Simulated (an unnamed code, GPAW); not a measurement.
# MgS (110), 5 units: converging a work function

Aim: the settings at which the work function of MgS (110), 5 units stops moving. Where a layer proves gapped, the work function hangs on where the smearing puts the Fermi level, and the band edges take its place.

Main program and level: GPAW 26.7.0 and the unnamed code; unnamed-code plane waves; layer without images along its normal, relaxation of atoms and in-plane cell; PAW set soft_1, in the first sound run; inputs show where later runs differ.

## (1) The starting structure

The cell holds 10 atoms: 5 Mg and 5 S. Its edges and angles: a = 3.677 Å, b = 5.200 Å, c = 21.354 Å, α = 90.0°, β = 90.0°, γ = 90.0°. It derives from MgS (rocksalt MgS). Vacuum lies along c.

## (2) Relaxation

Forces are removed first; all later runs use this geometry.

The input, input.yaml:

```yaml
crystal:
  lattice:
    - [3.67695526, 0.0, 0.0]
    - [0.0, 5.2, 0.0]
    - [0.0, 0.0, 21.3539105243]
  atoms:
    - { symbol: Mg, position: [0.5, 0.5, 0.3278088101] }
    - { symbol: S, position: [0.5, 0.0, 0.3278088101] }
    - { symbol: Mg, position: [0.0, 0.0, 0.4139044051] }
    - { symbol: S, position: [0.0, 0.5, 0.4139044051] }
    - { symbol: Mg, position: [0.5, 0.5, 0.5] }
    - { symbol: S, position: [0.5, 0.0, 0.5] }
    - { symbol: Mg, position: [0.0, 0.0, 0.5860955949] }
    - { symbol: S, position: [0.0, 0.5, 0.5860955949] }
    - { symbol: Mg, position: [0.5, 0.5, 0.6721911899] }
    - { symbol: S, position: [0.5, 0.0, 0.6721911899] }
  periodic: [true, true, false]
kpoints:
  mp_grid: { grid: [8, 5, 1] }
hamiltonian:
  xc: pbe
  pseudopotentials: { kind: paw, paw: { folder: soft_1 } }
scf:
  occupations: { method: fermi_dirac, width: 0.05 }
relax:
  f_tol: 0.01
  max_steps: 90
  cell: {}
```

Launch:

```sh
> dft run input.yaml --threads 4 --pin off --max-ram 8192MiB --backend cpu --events-out ev --progress --plain --runs-dir out
```

Numbers of over 12 decimals in the logs are rounded to 6 here.

Log:

```text
Warning: crystal.periodic: the lattice vector that does not repeat stood 0.000° off the slab's normal, 21.354 Å along it as the deck builds it. The run solves the slab on a vector along the normal, 38.508 Å long, with every atom where it was (on the deck's vector they left 14.00 Å outside them, and the widest stretch free of ions among them is 1.84 Å). A fractional position that the run reports is one of the run's ce [...]
crystal.periodic: the lattice vector that does not repeat stood 0.000° off the slab's normal, 21.354 Å along it as the deck builds it. The run solves the slab on a vector along the normal, 38.508 Å long, with every atom where it was (on the deck's vector they left 14.00 Å outside them, and the widest stretch free of ions among them is 1.84 Å). A fractional position that the run reports is one of the run's cell, which [...]
Engine: dft, x86_64-unknown-linux-gnu
Pseudopotentials: kind: paw
Pseudopotential: Mg, paw, valence charge 10, recommended cutoff 420 eV (normal), soft_1/Mg.paw
Pseudopotential: S, paw, valence charge 6, recommended cutoff 420 eV (normal), soft_1/S.paw
Functional definition: PBE
  parameter kappa = 0.804
  parameter beta = 0.066725
  exchange = pbe_x(kappa = kappa, mu = beta*pi^2/3)
  correlation = pbe_c(beta = beta)
Crystal: 10 atoms, lattice volume = 736.276 Å³
Basis set: ecut = 420 eV, 14393 PW (Γ), exchange–correlation on 50×72×540 points (8 copies of the dense FFT grid, shifted against one another)
Bands: 50, of which v1, the nominal top of the filled ones, is band 40 counted from 1 (39 counted from 0)
Symmetry: 8 space group operations
Space group: Pmmm (ITA 47), of the structure as read, at distance tolerance 9.0e-5 Å
k-points: 15 of 40
Non-local potential: Mg, projectors of the file, l = 0: 3, l = 1: 2, l = 2: 1
Non-local potential: S, projectors of the file, l = 0: 2, l = 1: 2, l = 2: 1
PAW form: soft (Blöchl's): semilocal exchange-correlation on the pseudo side does not see the compensation charge
PAW one-centre angular grid: Mg, 110 points (default); XC on 64 Gauss nodes
PAW one-centre angular grid: S, 110 points (default); XC on 64 Gauss nodes
Initial density: superposition of atomic densities (neutral atoms: chi_scale 0, normalization atom)
Initial wavefunctions: pseudopotential atomic-orbital guess
Functional: x = pbe(κ = 0.804, μ = 0.219515), c = pbe(β = 0.066725)
SCF iter   1: F=—  HF=-14144.757788 eV  |F-HF|=—  |Δ(HF+E_count)|=         —  Δρ=2.39e-2  dr2=1.10e1  ethr=3.10e-3  ⟨swp⟩=21.9  Hψ=5823  notcnv=0  defer=7
preconditioner: auto → Resta (q_TF=auto, 1.885 Å⁻¹)  ε∞=1.7  [insulator: Δε(μ)=2.984 eV  Ē_g=10.245 eV  σ=0.050 eV  W_gap=1.00  n_scr=74 (ndim 8)  ℏωp=8.7 eV  f_vac=0.698  D(μ)=0.00/eV (n_scr^D=0)  ε∞_Penn≈1.7  vacuum switching on, ρ_ref=7.6e-3 e/Å³]
SCF iter   2: F=—  HF=-14141.272435 eV  |F-HF|=—  |Δ(HF+E_count)|=    3.49e0  Δρ=8.50e-3  dr2=7.17e-1  ethr=3.10e-3  ⟨swp⟩=5.0  Hψ=1616  notcnv=0  defer=54
SCF iter   3: F=—  HF=-14141.191403 eV  |F-HF|=—  |Δ(HF+E_count)|=   8.10e-2  Δρ=4.15e-3  dr2=1.59e-1  ethr=8.96e-4  ⟨swp⟩=3.9  Hψ=1171  notcnv=0  defer=54
SCF iter   4: F=—  HF=-14141.204646 eV  |F-HF|=—  |Δ(HF+E_count)|=   1.32e-2  Δρ=1.52e-3  dr2=1.00e-1  ethr=1.99e-4  ⟨swp⟩=6.4  Hψ=1600  notcnv=0  defer=43
SCF iter   5: F=—  HF=-14141.188413 eV  |F-HF|=—  |Δ(HF+E_count)|=   1.62e-2  Δρ=3.09e-4  dr2=8.68e-4  ethr=1.25e-4  ⟨swp⟩=5.0  Hψ=1205  notcnv=0  defer=40
SCF iter   6: F=—  HF=-14141.188966 eV  |F-HF|=—  |Δ(HF+E_count)|=   5.53e-4  Δρ=1.42e-4  dr2=1.21e-4  ethr=1.08e-6  ⟨swp⟩=3.4  Hψ=1621  notcnv=0  defer=40
SCF iter   7: F=—  HF=-14141.189063 eV  |F-HF|=—  |Δ(HF+E_count)|=   9.72e-5  Δρ=2.92e-5  dr2=1.18e-5  ethr=1.52e-7  ⟨swp⟩=3.0  Hψ=1219  notcnv=0  defer=40
SCF iter   8: F=—  HF=-14141.189384 eV  |F-HF|=—  |Δ(HF+E_count)|=   3.20e-4  Δρ=9.12e-6  dr2=8.70e-7  ethr=1.48e-8  ⟨swp⟩=2.7  Hψ=1254  notcnv=0  defer=40
SCF iter   9: F=—  HF=-14141.189384 eV  |F-HF|=—  |Δ(HF+E_count)|=   3.99e-7  Δρ=3.74e-6  dr2=1.52e-7  ethr=1.25e-10  ⟨swp⟩=7.3  Hψ=3495  notcnv=0
SCF iter  10: F=-14141.189384 eV  HF=-14141.189384 eV  |F-HF|=3.86e-10  |Δ(HF+E_count)|=   2.41e-8  Δρ=1.08e-6  dr2=1.37e-8  ethr=1.25e-10  ⟨swp⟩=6.0  Hψ=2721  notcnv=0
SCF 1 converged in 10 iterations: F = -14141.189384 eV  dr2 = 1.37e-8
  greatest PAW one-centre occupation: 1.000 electrons in one spin orbital (limit 2), on the Mg atom at site 6 (counted from 0), in its partial waves of l = 0
relax step   1: F+E_penalty+E_count = -14141.18938410 eV  Δ(F+E_penalty+E_count) = +0.000e0 eV  max|allowed force component| = 1.020e0 eV/Å  Δτ_max = 0.0000 Å  P = -1.897 N/m  Ω = 736.276 Å³  fix = [c, alpha, beta]  reactions: c +0.000 N/m  (10 SCF iters, dr2 threshold 1.00e-7 eV, accepted)
Crystal: 10 atoms, lattice volume = 735.328 Å³
Basis set: ecut = 420 eV, 14433 PW (Γ), exchange–correlation on 50×72×540 points (8 copies of the dense FFT grid, shifted against one another)
Initial density: handed on by an earlier stage of this run
Initial wavefunctions: those handed on with the density
iter 1 solved again at ethr=1.45e-4 eV; its pass at ethr=3.10e-3 eV (dr2=1.16e-1 eV) is discarded
SCF iter   1: F=—  HF=-14141.639198 eV  |F-HF|=—  |Δ(HF+E_count)|=         —  Δρ=2.42e-3  dr2=1.16e-1  ethr=1.45e-4  ⟨swp⟩=4.8  Hψ=4968  notcnv=0  defer=2
preconditioner: auto → Resta (q_TF=auto, 1.885 Å⁻¹)  ε∞=1.9  [insulator: Δε(μ)=1.641 eV  Ē_g=9.360 eV  σ=0.050 eV  W_gap=1.00  n_scr=78 (ndim 8)  ℏωp=8.7 eV  f_vac=0.719  D(μ)=0.00/eV (n_scr^D=0)  ε∞_Penn≈1.9  vacuum switching on, ρ_ref=6.4e-3 e/Å³]
SCF iter   2: F=—  HF=-14141.644410 eV  |F-HF|=—  |Δ(HF+E_count)|=   5.21e-3  Δρ=1.36e-3  dr2=2.22e-2  ethr=1.45e-4  ⟨swp⟩=5.1  Hψ=1445  notcnv=0
SCF iter   3: F=—  HF=-14141.645275 eV  |F-HF|=—  |Δ(HF+E_count)|=   8.65e-4  Δρ=6.62e-4  dr2=5.38e-3  ethr=2.77e-5  ⟨swp⟩=2.9  Hψ=1282  notcnv=0  defer=42
SCF iter   4: F=—  HF=-14141.647903 eV  |F-HF|=—  |Δ(HF+E_count)|=   2.63e-3  Δρ=1.64e-4  dr2=2.67e-4  ethr=6.73e-6  ⟨swp⟩=2.3  Hψ=1334  notcnv=0  defer=48
SCF iter   5: F=—  HF=-14141.648275 eV  |F-HF|=—  |Δ(HF+E_count)|=   3.73e-4  Δρ=5.93e-5  dr2=2.87e-5  ethr=3.34e-7  ⟨swp⟩=2.9  Hψ=1208  notcnv=0  defer=50
SCF iter   6: F=—  HF=-14141.648307 eV  |F-HF|=—  |Δ(HF+E_count)|=   3.20e-5  Δρ=2.02e-5  dr2=6.78e-6  ethr=3.59e-8  ⟨swp⟩=3.0  Hψ=1174  notcnv=0  defer=51
SCF iter   7: F=-14141.648306 eV  HF=-14141.648306 eV  |F-HF|=1.34e-8  |Δ(HF+E_count)|=   1.16e-6  Δρ=6.33e-6  dr2=4.63e-7  ethr=1.25e-9  ⟨swp⟩=4.9  Hψ=3509  notcnv=0
SCF 2 converged in 7 iterations: F = -14141.648306 eV  dr2 = 4.63e-7
[...]
SCF iter   1: F=—  HF=-14141.803396 eV  |F-HF|=—  |Δ(HF+E_count)|=         —  Δρ=2.02e-3  dr2=5.38e-2  ethr=6.68e-5  ⟨swp⟩=4.6  Hψ=5104  notcnv=0
preconditioner: auto → Resta (q_TF=auto, 1.887 Å⁻¹)  ε∞=1.8  [insulator: Δε(μ)=2.012 eV  Ē_g=9.508 eV  σ=0.050 eV  W_gap=1.00  n_scr=78 (ndim 8)  ℏωp=8.7 eV  f_vac=0.714  D(μ)=0.00/eV (n_scr^D=0)  ε∞_Penn≈1.8  vacuum switching on, ρ_ref=6.6e-3 e/Å³]
SCF iter   2: F=—  HF=-14141.792746 eV  |F-HF|=—  |Δ(HF+E_count)|=   1.07e-2  Δρ=9.10e-4  dr2=9.15e-3  ethr=6.68e-5  ⟨swp⟩=3.3  Hψ=1291  notcnv=0  defer=7
SCF iter   3: F=—  HF=-14141.792223 eV  |F-HF|=—  |Δ(HF+E_count)|=   5.22e-4  Δρ=4.94e-4  dr2=2.52e-3  ethr=1.14e-5  ⟨swp⟩=2.5  Hψ=1180  notcnv=0  defer=7
SCF iter   4: F=—  HF=-14141.792338 eV  |F-HF|=—  |Δ(HF+E_count)|=   1.15e-4  Δρ=1.18e-4  dr2=1.72e-4  ethr=3.15e-6  ⟨swp⟩=2.4  Hψ=1065  notcnv=0  defer=7
SCF iter   5: F=—  HF=-14141.792413 eV  |F-HF|=—  |Δ(HF+E_count)|=   7.49e-5  Δρ=4.24e-5  dr2=1.28e-5  ethr=2.15e-7  ⟨swp⟩=2.9  Hψ=1274  notcnv=0  defer=7
SCF iter   6: F=-14141.792418 eV  HF=-14141.792418 eV  |F-HF|=2.35e-7  |Δ(HF+E_count)|=   5.15e-6  Δρ=1.07e-5  dr2=9.69e-7  ethr=1.25e-9  ⟨swp⟩=5.1  Hψ=3794  notcnv=0
SCF 3 converged in 6 iterations: F = -14141.792418 eV  dr2 = 9.69e-7
  greatest PAW one-centre occupation: 1.000 electrons in one spin orbital (limit 2), on the Mg atom at site 8 (counted from 0), in its partial waves of l = 0
relax step   3: F+E_penalty+E_count = -14141.79241815 eV  Δ(F+E_penalty+E_count) = -1.441e-1 eV  max|allowed force component| = 1.214e-1 eV/Å  Δτ_max = 0.1158 Å  P = +0.547 N/m  Ω = 730.723 Å³  energy of the carried Pulay correction = +9.430e-5 eV  fix = [c, alpha, beta]  reactions: c +0.000 N/m  (6 SCF iters, dr2 threshold 1.00e-6 eV, accepted)
[...]
relax step   4: F+E_penalty+E_count = -14141.80407867 eV  Δ(F+E_penalty+E_count) = -1.166e-2 eV  max|allowed force component| = 2.136e-2 eV/Å  Δτ_max = 0.0246 Å  P = -0.041 N/m  Ω = 735.950 Å³  energy of the carried Pulay correction = +5.524e-6 eV  fix = [c, alpha, beta]  reactions: c +0.000 N/m  (6 SCF iters, dr2 threshold 1.00e-6 eV, accepted)
[...]
relax step   5: F+E_penalty+E_count = -14141.80425402 eV  Δ(F+E_penalty+E_count) = -1.753e-4 eV  max|allowed force component| = 3.348e-3 eV/Å  Δτ_max = 0.0034 Å  P = +0.003 N/m  Ω = 735.980 Å³  energy of the carried Pulay correction = +5.006e-6 eV  fix = [c, alpha, beta]  reactions: c +0.000 N/m  (5 SCF iters, dr2 threshold 2.85e-8 eV, accepted)
Basis set: ecut = 420 eV, 14461 PW (Γ), exchange–correlation on 54×72×540 points (8 copies of the dense FFT grid, shifted against one another)
Initial wavefunctions: pseudopotential atomic-orbital guess (no wavefunctions were taken with the density)
iter 1 solved again at ethr=3.90e-7 eV; its pass at ethr=3.10e-3 eV (dr2=3.12e-4 eV) is discarded
SCF iter   1: F=—  HF=-14141.796448 eV  |F-HF|=—  |Δ(HF+E_count)|=         —  Δρ=1.48e-4  dr2=4.07e-6  ethr=3.90e-7  ⟨swp⟩=6.8  Hψ=8639  notcnv=0  defer=1
preconditioner: auto → Resta (q_TF=auto, 1.885 Å⁻¹)  ε∞=1.8  [insulator: Δε(μ)=2.082 eV  Ē_g=9.473 eV  σ=0.050 eV  W_gap=1.00  n_scr=78 (ndim 8)  ℏωp=8.7 eV  f_vac=0.713  D(μ)=0.00/eV (n_scr^D=0)  ε∞_Penn≈1.8  vacuum switching on, ρ_ref=6.5e-3 e/Å³]
SCF iter   2: F=—  HF=-14141.801755 eV  |F-HF|=—  |Δ(HF+E_count)|=   5.31e-3  Δρ=7.44e-5  dr2=9.91e-7  ethr=5.08e-9  ⟨swp⟩=3.8  Hψ=1841  notcnv=0  defer=4
SCF iter   3: F=—  HF=-14141.804288 eV  |F-HF|=—  |Δ(HF+E_count)|=   2.53e-3  Δρ=1.08e-5  dr2=1.09e-7  ethr=1.24e-9  ⟨swp⟩=3.3  Hψ=1612  notcnv=0  defer=4
SCF iter   4: F=—  HF=-14141.804397 eV  |F-HF|=—  |Δ(HF+E_count)|=   1.10e-4  Δρ=1.60e-6  dr2=7.96e-9  ethr=1.36e-10  ⟨swp⟩=3.3  Hψ=1571  notcnv=0  defer=5
SCF iter   5: F=—  HF=-14141.804404 eV  |F-HF|=—  |Δ(HF+E_count)|=   6.23e-6  Δρ=4.04e-7  dr2=4.46e-9  ethr=9.95e-12  ⟨swp⟩=3.5  Hψ=1383  notcnv=0  defer=5
SCF iter   6: F=—  HF=-14141.804404 eV  |F-HF|=—  |Δ(HF+E_count)|=   8.57e-8  Δρ=1.51e-7  dr2=2.13e-10  ethr=5.58e-12  ⟨swp⟩=2.5  Hψ=981  notcnv=0  defer=6
SCF iter   7: F=-14141.804404 eV  HF=-14141.804404 eV  |F-HF|=2.36e-9  |Δ(HF+E_count)|=   2.68e-8  Δρ=4.09e-8  dr2=1.86e-11  ethr=1.00e-12  ⟨swp⟩=7.1  Hψ=3313  notcnv=0
SCF 6 converged in 7 iterations: F = -14141.804404 eV  dr2 = 1.86e-11
relax step   6: F+E_penalty+E_count = -14141.80440375 eV  Δ(F+E_penalty+E_count) = -1.497e-4 eV  max|allowed force component| = 3.377e-3 eV/Å  Δτ_max = 0.0000 Å  P = +0.007 N/m  Ω = 735.980 Å³  fix = [c, alpha, beta]  reactions: c +0.000 N/m  stress off target by 1.00e-2 N/m on what of the cell is left free  SCF on the basis re-selected at this cell (its energy is not comparable with the rows above)  (7 SCF iters)
basis re-selected at this cell: Δ(F+E_penalty+E_count) = -1.497e-4 eV, ΔP = +0.003 N/m vs the last step (what re-selecting the basis moved, of the pressure what is left beyond the Pulay correction that the steps carried, after the strain that the cell walked since its last selection, with what the two solves' SCF thresholds leave and, on support functions, any second-order correction that the steps lacked; it is no measure of the basis error at this ecutwfc). The dense FFT grid was sized anew with the basis: this SCF ran on 27×36×270 points, the steps before it on 25×36×270, so part of this shift can come from that change (see relax.cell in the input reference). [rest of the remark cut]
SCF converged after 7 iterations
Free energy (F): -14141.804404 eV
Harris-Foulkes:  -14141.804404 eV  (|F-HF|=2.36e-9)
Internal energy: -14141.804404 eV  (E = F + TS)
E sigma→0 (E₀):  -14141.804404 eV
Fermi energy:    -4.365909 eV
--- Per-component energies (eV) ---
  E_band       = -2618.793849
  E_kinetic    = 887.352086
  E_local      = -209175.532747  (includes V_loc(G=0)·N_el)
  E_nonlocal   = 1145.794916
  E_hartree    = 102692.986890
  E_xc         = -582.631638
  E_vxc        = -591.629706  (∫ρ·V_xc dr)
  E_paw        = -4550.037510  (= ΣΔE_a)
  E_vpaw       = -270.751489  (= ΣTr[D̂ρ^β])
  E_aug_tail   = -0.000727  (compensation charges beyond the density's cutoff)
  E_ewald      = 95440.264327
  E_smearing   = -0.000000  (= −TS)
  E_closure    = -0.000000  (closes the sum)
  Σ components = -14141.804404   (vs F -14141.804404, Δ=0.00e0)
--- Forces (eV/Å), atoms counted from 1 ---
  atom   1  Mg     0.00000000     0.00000000     0.00309402
  atom   2  S      0.00000000     0.00000000    -0.00019519
  atom   3  Mg     0.00000000     0.00000000    -0.00088500
  atom   4  S      0.00000000     0.00000000    -0.00337653
  atom   5  Mg     0.00000000     0.00000000     0.00000000
  atom   6  S      0.00000000     0.00000000     0.00000000
  atom   7  Mg     0.00000000     0.00000000     0.00088500
  atom   8  S      0.00000000     0.00000000     0.00337653
  atom   9  Mg     0.00000000     0.00000000    -0.00309402
  atom  10  S      0.00000000     0.00000000     0.00019519
  max |Σ_I F_I| component: 2.17e-19 eV/Å
--- 2D stress c σ (N/m, compression-positive) ---
        0.010007       0.000000       0.000000
        0.000000       0.003044       0.000000
        0.000000       0.000000       0.000000
  P = ½ c Tr σ = 0.0065 N/m
--- Relaxed structure (5 steps of the walk, 5 accepted, 1 SCFs on fresh bases) ---
  F+E_penalty+E_count = -14141.80440375 eV   max|allowed force component| = 3.377e-3 eV/Å   (the final SCF, on the basis selected at the relaxed cell)
  cell:  # Å, volume = 735.9802 Å³
    - [3.854629, 0.0, 0.0]
    - [0.0, 4.958321, 0.0]
    - [0.0, 0.0, 38.507821]
  atoms:
    - { symbol: Mg, position: [0.5, 0.5, 0.187653] }
    - { symbol: S, position: [0.5, 0, 0.178961] }
    - { symbol: Mg, position: [0, 0, 0.224226] }
    - { symbol: S, position: [0, 0.5, 0.229169] }
    - { symbol: Mg, position: [0.5, 0.5, 0.277267] }
    - { symbol: S, position: [0.5, 0, 0.277267] }
    - { symbol: Mg, position: [0, 0, 0.330308] }
    - { symbol: S, position: [0, 0.5, 0.325365] }
    - { symbol: Mg, position: [0.5, 0.5, 0.366882] }
    - { symbol: S, position: [0.5, 0, 0.375573] }
```

Wall time 29 s (4 threads of Intel Xeon Platinum 8559C (Emerald Rapids), shared host); peak memory 1.3 GiB.

Step by step:

| step | energy less that of the first step (eV) | largest force component (eV/Å) | volume (Å³) |
| --- | --- | --- | --- |
| 1 | 0.0000 | 1.0197 | 736.28 |
| 2 | -0.4589 | 0.3646 | 735.33 |
| 3 | -0.6030 | 0.1214 | 730.72 |
| 4 | -0.6147 | 0.0214 | 735.95 |
| 5 | -0.6149 | 0.0033 | 735.98 |
| 6* | -0.6150 | 0.0034 | 735.98 |

Relaxation steps marked * repeat the geometry before them on a plane-wave basis chosen anew for their cell, so energy and pressure can jump there.

Forces are held to the 8 operations that the run works with; a distortion that breaks them can't arise in this run.

| cell as run | before | after | change |
| --- | --- | --- | --- |
| a (Å) | 3.677 | 3.855 | +4.8 % |
| b (Å) | 5.200 | 4.958 | -4.6 % |

The atoms that moved most (Å, along periodic axes as changes of fractional coordinates times the final cell, across vacuum about the mean position):

```
atom     dx     dy      dz  length
 Mg1  0.000  0.000   0.226   0.226
 Mg9  0.000  0.000  -0.226   0.226
 Mg3  0.000  0.000  -0.204   0.204
 Mg7  0.000  0.000   0.204   0.204
 S10  0.000  0.000   0.109   0.109
  S2  0.000  0.000  -0.109   0.109
  S4  0.000  0.000  -0.014   0.014
  S8  0.000  0.000   0.014   0.014
```

This step gave:

| Item | Value |
| --- | --- |
| free energy | -14141.8044 eV |
| gap by band count | 2.083 eV |
| symmetry operations | 8 |

The relaxation lowered the energy of the cell by 0.615 eV.

(Part 1 of 3 ends here.)

[Logs are printed without paths, hosts, clocks, repeated set-up lines and the standing remarks that a program may print on its own settings, such as how far it seeks lower states.]

[Hosts, paths, dates, database ids (printed as entryN), source tags and the programs' standing remarks are cut or masked in the printed files.]
